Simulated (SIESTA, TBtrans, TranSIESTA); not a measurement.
# Transport through 11 atomic layers of Ge(001), Ge-terminated, between Pt(100) leads (relaxed at zero bias, lead layers held), part 2 of 5

Aim: how much does the transmission of 11 atomic layers of Ge(001), Ge-terminated, between Pt(100) leads (relaxed at zero bias, lead layers held) hang on the level of theory, and what does each level cost? The current runs along the third cell vector; the first and last atoms are layers of the leads.

SIESTA 5.4.2, TranSIESTA 5.4.2 and TBtrans 5.4.2; PBE, numerical atomic orbitals (DZP), PseudoDojo norm-conserving files converted to PSML; other levels are named step by step (the session's first sound run).

So far. Step 2 (Relaxing the channel): The path lists 5 of the run's 6 geometries; the energy of the last one is missing from the table. From the first geometry to the last the energy changes by -0.383 eV. Step 3 (The electrode): SIESTA lists orbital radii in bohr. The longest on the lead's atoms, 6.39 bohr, is 3.38 Å, so two such orbitals overlap up to 6.77 Å; the nearest atoms of layers two apart are 10.12 Å apart. The projectors of the pseudopotentials let the Hamiltonian reach a little farther than the overlap.

## 4. The junction at zero bias

This step: PBE, numerical atomic orbitals (DZP), PseudoDojo norm-conserving files converted to PSML; open system by non-equilibrium Green functions (TranSIESTA 5.4.2).

System of this step: 11 atomic layers of Ge(001), Ge-terminated, between Pt(100) leads as built, then relaxed. The cell holds 37 atoms: 26 Pt and 11 Ge. Cell: a = 3.970 Å, b = 3.970 Å, c = 42.029 Å, α = 90.0°, β = 90.0°, γ = 90.0°. Regions: left electrode layer, 8 atoms (8 Pt); scattering region, 21 atoms (10 Pt and 11 Ge); right electrode layer, 8 atoms (8 Pt). The structure's axis is c.

Now the junction itself. A periodic cycle gives a start, then the density is found from Green functions with open boundaries, summed on a complex contour that starts below the deepest valence shell.

File DEV.fdf:

```
SystemLabel DEV
NumberOfAtoms 37
NumberOfSpecies 2
%block ChemicalSpeciesLabel
  1 78 Pt
  2 32 Ge
%endblock ChemicalSpeciesLabel
LatticeConstant 1.0 Ang
%block LatticeVectors
  3.970000 0.000000 0.000000
  0.000000 3.970000 0.000000
  0.000000 0.000000 42.028557
%endblock LatticeVectors
AtomicCoordinatesFormat Ang
%block AtomicCoordinatesAndAtomicSpecies
  0.000000 0.000000 0.992500 1
  1.985000 1.985000 0.992500 1
  1.985000 0.000000 2.977500 1
  0.000000 1.985000 2.977500 1
  0.000000 0.000000 4.962500 1
  1.985000 1.985000 4.962500 1
  1.985000 0.000000 6.947500 1
  0.000000 1.985000 6.947500 1
  0.000000 0.000000 8.933461 1
  1.985000 1.985000 8.909444 1
  1.985000 0.000000 10.856132 1
  -0.000000 1.985000 11.000948 1
  -0.000000 0.000000 12.536268 2
  1.985000 -0.000000 14.158680 2
  1.985000 1.985000 15.620004 2
  0.000000 1.985000 17.101128 2
  -0.000000 -0.000000 18.556920 2
  1.985000 -0.000000 20.021982 2
  1.985000 1.985000 21.486892 2
  0.000000 1.985000 22.942558 2
  0.000000 0.000000 24.423725 2
  1.985000 0.000000 25.885484 2
  1.985000 1.985000 27.508427 2
  1.985000 -0.000000 29.190471 1
  -0.000000 1.985000 29.044745 1
  0.000000 0.000000 31.141149 1
  1.985000 1.985000 31.114132 1
  1.985000 -0.000000 33.092955 1
  -0.000000 1.985000 33.118883 1
  0.000000 0.000000 35.081057 1
  1.985000 1.985000 35.081057 1
  1.985000 0.000000 37.066057 1
  0.000000 1.985000 37.066057 1
  0.000000 0.000000 39.051057 1
  1.985000 1.985000 39.051057 1
  1.985000 0.000000 41.036057 1
  0.000000 1.985000 41.036057 1
%endblock AtomicCoordinatesAndAtomicSpecies
XC.Functional GGA
XC.Authors PBE
PAO.BasisSize DZP
PAO.EnergyShift 0.01 Ry
PAO.SplitNorm 0.15
Mesh.Cutoff 300 Ry
ElectronicTemperature 300 K
Spin non-polarized
MaxSCFIterations 200
SCF.MustConverge true
SCF.DM.Tolerance 0.002
SCF.H.Tolerance 0.03 eV
TS.SCF.DM.Tolerance 0.0001
TS.SCF.H.Tolerance 2.205e-04 Ry
SCF.Mixer.Method Pulay
SCF.Mixer.Weight 0.05
SCF.Mixer.History 10
WriteMullikenPop 1
%block kgrid.MonkhorstPack
  8 0 0 0.0
  0 8 0 0.0
  0 0 2 0.0
%endblock kgrid.MonkhorstPack
%block TS.Elecs
  Left
  Right
%endblock TS.Elecs
%block TS.Elec.Left
  HS ELEC.TSHS
  DM-init bulk
  chemical-potential Left
  semi-inf-direction -A3
  electrode-position 1
  bulk true
  Eta 0.0001 eV
  Out-of-core false
  tbt.Out-of-core false
%endblock TS.Elec.Left
%block TS.Elec.Right
  HS ELEC.TSHS
  DM-init bulk
  chemical-potential Right
  semi-inf-direction +A3
  electrode-position end -1
  bulk true
  Eta 0.0001 eV
  Out-of-core false
  tbt.Out-of-core false
%endblock TS.Elec.Right
%block TS.ChemPots
  Left
  Right
%endblock TS.ChemPots
%block TS.ChemPot.Left
  mu V/2
  contour.eq
    begin
      C-Left
      T-Left
    end
%endblock TS.ChemPot.Left
%block TS.Contour.C-Left
  part circle
  from -120.0 eV + V/2 to -10 kT + V/2
  points 40
  method g-legendre
%endblock TS.Contour.C-Left
%block TS.Contour.T-Left
  part tail
  from prev to inf
  points 10
  method g-fermi
%endblock TS.Contour.T-Left
%block TS.ChemPot.Right
  mu -V/2
  contour.eq
    begin
      C-Right
      T-Right
    end
%endblock TS.ChemPot.Right
%block TS.Contour.C-Right
  part circle
  from -120.0 eV - V/2 to -10 kT - V/2
  points 40
  method g-legendre
%endblock TS.Contour.C-Right
%block TS.Contour.T-Right
  part tail
  from prev to inf
  points 10
  method g-fermi
%endblock TS.Contour.T-Right
TS.Elecs.Neglect.Principal true
TS.Contours.Eq.Pole 2.5 eV
%block TS.Contours.nEq
  neq
%endblock TS.Contours.nEq
%block TS.Contour.nEq.neq
  part line
  from -|V|/2 - 5 kT to |V|/2 + 5 kT
  delta 0.02 eV
  method mid-rule
%endblock TS.Contour.nEq.neq
Diag.ParallelOverK true
SaveElectrostaticPotential true
DM.UseSaveDM true
SolutionMethod transiesta
TS.Voltage 0 eV
TS.SCF.dQ.Converge false
TS.Contours.nEq.Eta 0.005 eV
```

On the command line:

```console
$ OMP_NUM_THREADS=1 mpirun -n 4 siesta DEV.fdf > dzp.scf0.out
```

Output:

```text
[set-up: chosen lines alone; mixer, timer, moment and ruler lines and repeats of a warning are left out throughout]
                           *  WELCOME TO SIESTA  *
reinit: Reading from file DEV.fdf
reinit: System Label: DEV
Semicore shell(s) with  8 electrons included in the valence for Pt
Semicore shell(s) with 10 electrons included in the valence for Ge
# WARNING: This information might be incomplete!
siesta: System type = bulk
initatomlists: Number of atoms, orbitals, and projectors:     37   692  1030
redata: Spin configuration                          = none
redata: Mesh Cutoff                                 =   300.0000 Ry
redata: Max. number of SCF Iter                     =      200
Total number of electrons:   622.000000
siesta: k-grid: Number of k-points = 77
Electrode: Left has very few k-points in the semi-infinite direction, at least 20 is recommended.
ts: Voltage                                         =    0.0000 Volts
ts: Electronic temperature                          =  300.000000 K
ts: Solution method                                 =    BTD
ts:           >> Electrodes <<
ts: >> Left
ts:   Semi-infinite direction for electrode         = negative wrt. E3
ts:   Chemical shift                                =    0.000000 eV
ts:   Electronic temperature                        =  300.000000 K
ts:   Bulk H, S in electrode region                 =    T
ts: >> Right
ts:   Semi-infinite direction for electrode         = positive wrt. E3
ts:   Chemical shift                                =    0.000000 eV
ts:   Electronic temperature                        =  300.000000 K
ts:   Bulk H, S in electrode region                 =    T
ts:            >> Residual contour <<
ts:    Number of poles                              =   16
ts:          >> Equilibrium contour <<
 Left principal cell is perfect!
 Right principal cell is perfect!
Attempting to read DM, EDM from TSDE file... Failed...
Attempting to read DM from file... Failed...
transiesta: Initialization run using siesta
InitMesh: MESH = 48 x 48 x 450 = 1036800
InitMesh: Mesh cutoff (required, used) =   300.000   316.839 Ry
[...]
iscf     Eharris(eV)        E_KS(eV)     FreeEng(eV)     dDmax    Ef(eV) dHmax(eV)
   scf:    1   -99769.349274  -112654.452317  -112654.534461  0.993908 -0.000271**********
   scf:    2   950213.990457   208766.064926   208765.745057 48.148779 23.931196**********
   scf:    3  -190145.973568  -112701.477811  -112701.530714 48.228742  0.292271**********
   scf:    4  -114226.711806  -117013.859989  -117013.930659  0.618074  0.242795484.425514
   scf:    5  -118512.110756  -118943.471491  -118943.561073  0.408604  0.079826116.835547
   scf:    6  -118742.785271  -118991.767564  -118991.867371  0.220459 -0.242746 71.380352
   scf:    7  -119067.572734  -119046.149005  -119046.241514  0.095854 -0.296487 23.043880
   scf:    8  -118991.456586  -119026.860437  -119026.961694  0.074705 -0.461035 53.181756
   scf:    9  -118355.528072  -118873.820450  -118873.923424  0.309129 -0.975087174.491439
   scf:   10  -119145.300945  -119048.620716  -119048.716217  0.127987 -1.270521 69.950122
   scf:   11  -119067.193952  -119081.500280  -119081.604767  0.154075 -1.977287 15.081600
   scf:   12  -118955.646258  -119047.320999  -119047.424243  0.111731 -2.097123 73.762790
   scf:   13  -119078.372979  -119086.049548  -119086.156152  0.101851 -2.552854 11.107395
   scf:   14  -119083.309553  -119086.897417  -119087.003527  0.025521 -2.521597 11.436747
   scf:   15  -119088.168969  -119087.763632  -119087.871472  0.028465 -2.683249  5.006297
   scf:   16  -119087.805904  -119087.919393  -119088.027982  0.008571 -2.722598  1.342633
   scf:   17  -119087.946948  -119087.937329  -119088.046009  0.001792 -2.720190  0.954980
   scf:   18  -119087.948153  -119087.948708  -119088.057853  0.005422 -2.746877  0.678227
   scf:   19  -119087.951603  -119087.952896  -119088.062157  0.003934 -2.735386  0.535742
   scf:   20  -119087.954547  -119087.955522  -119088.064889  0.002157 -2.737902  0.367265
   scf:   21  -119087.959200  -119087.957756  -119088.067461  0.007053 -2.742154  0.205433
   scf:   22  -119087.958454  -119087.958359  -119088.068348  0.004955 -2.749593  0.093348
   scf:   23  -119087.958529  -119087.958492  -119088.068537  0.001120 -2.748706  0.121339
   scf:   24  -119087.958482  -119087.958595  -119088.068814  0.002283 -2.752047  0.049867
[... further lines left out ...]
ts-q:   332.658   142.615     1.360   142.615     1.353 -0.136E-01
ts-scf:    9  -138715.473195  -138715.027513  -138715.027513  0.021147 -2.749507  0.445448
ts-q:   332.645   142.615     1.373   142.615     1.377  0.935E-02
ts-scf:   10  -138718.324024  -138716.680486  -138716.680486  0.010732 -2.749507  0.242284
ts-q:   332.637   142.615     1.367   142.615     1.361 -0.199E-01
ts-scf:   11  -138716.173366  -138716.428990  -138716.428990  0.008362 -2.749507  0.592814
ts-q:   332.641   142.615     1.376   142.615     1.374  0.580E-02
ts-scf:   12  -138717.755144  -138717.095072  -138717.095072  0.003507 -2.749507  0.022560
ts-q:   332.637   142.615     1.376   142.615     1.373  0.140E-02
ts-scf:   13  -138717.493375  -138717.294207  -138717.294207  0.001934 -2.749507  0.081058
ts-q:   332.638   142.615     1.378   142.615     1.376  0.634E-02
ts-scf:   14  -138717.713517  -138717.503993  -138717.503993  0.001056 -2.749507  0.020187
ts-q:   332.638   142.615     1.378   142.615     1.376  0.759E-02
ts-scf:   15  -138717.555817  -138717.529921  -138717.529921  0.000493 -2.749507  0.029323
ts-q:   332.638   142.615     1.378   142.615     1.376  0.642E-02
ts-scf:   16  -138717.431880  -138717.480892  -138717.480892  0.000147 -2.749507  0.014553
ts-q:   332.638   142.615     1.378   142.615     1.376  0.628E-02
ts-scf:   17  -138717.471954  -138717.476422  -138717.476422  0.000707 -2.749507  0.014504
ts-q:   332.639   142.615     1.378   142.615     1.376  0.703E-02
ts-scf:   18  -138717.471274  -138717.473858  -138717.473858  0.000111 -2.749507  0.009236
ts-q:   332.638   142.615     1.377   142.615     1.376  0.635E-02
ts-scf:   19  -138717.435907  -138717.454875  -138717.454875  0.000157 -2.749507  0.003440
ts-q:   332.638   142.615     1.377   142.615     1.376  0.637E-02
ts-scf:   20  -138717.448133  -138717.451505  -138717.451505  0.000069 -2.749507  0.001903
SCF Convergence by DM+H criterion
max |DM_out - DM_in|         :     0.0000694706
max |H_out - H_in|      (eV) :     0.0019028224
     Q(TS) - Q(dev)          :     0.0063684095
SCF cycle converged after 20 iterations
[...]
siesta: E_KS(eV) =          -119087.1829
[...]
Max    1.660063    constrained
[...]
Max    1.660063    constrained
[...]
transiesta: Charge distribution, target =    622.00000
Total charge                  [Q]  :    622.00637
Device                        [D]  :    332.63829
Left                          [E1] :   142.61487
Left                 / device [C1] :     1.37741
Right                         [E2] :   142.61487
Right                / device [C2] :     1.37580
Other                         [O]  :      1.38513
Excess charge                [dQ]  :  6.36841E-03
[...]
siesta: Final energy (eV):
siesta:  Band Struct. =  -18852.546903
siesta:       Kinetic =   46439.976327
siesta:       Hartree =  173146.375801
siesta:         Edftu =       0.000000
siesta:       Eso     =       0.000000
siesta:    Ext. field =       0.000000
siesta:         Exch. =  -21976.091254
siesta:         Corr. =   -1364.331499
siesta:     Bulk bias =       0.000000
siesta:   Exch.-corr. =  -23340.422753
siesta:  Ion-electron = -395176.612780
siesta:       Ion-ion =   79843.500514
siesta:       Ekinion =       0.000000
siesta: D3 dispersion =       0.000000
siesta:         Total = -119087.182891
ts:         E-dN  =       0.000000
ts:     Band Stru =   -9319.395324
ts:       Kinetic =   30256.705924
ts:      Ion-elec = -398623.610990
ts:         Total = -138717.451505
siesta:         Fermi =      -2.749507
[...]
WARNING: BASIS_ENTHALPY and BASIS_HARRIS_ENTHALPY files are deprecated. They will be removed in future releases.
[...]
Job completed
Job completed
```

Elapsed: 45 min, on 4 MPI ranks of Arm Neoverse V1, shared host; peak memory 1.6 GiB.

Numbers from this step:

```yaml
orbitals: 692
excess_charge_of_the_open_region: 0.00637 e
```

The open region is not held to a fixed charge; it ends 0.0064 electron over neutrality, which is small.

(Part 2 of 5 ends here.)

[Logs are printed without paths, hosts, clocks, repeated set-up lines and the standing remarks that a program may print on its own settings, such as how far it seeks lower states.]

[Hosts, paths, dates, database ids (printed as entryN), source tags and the programs' standing remarks are cut or masked in the printed files.]

[The hand estimate by Mott's formula is printed only where it lies within 25 % of the full integral.]
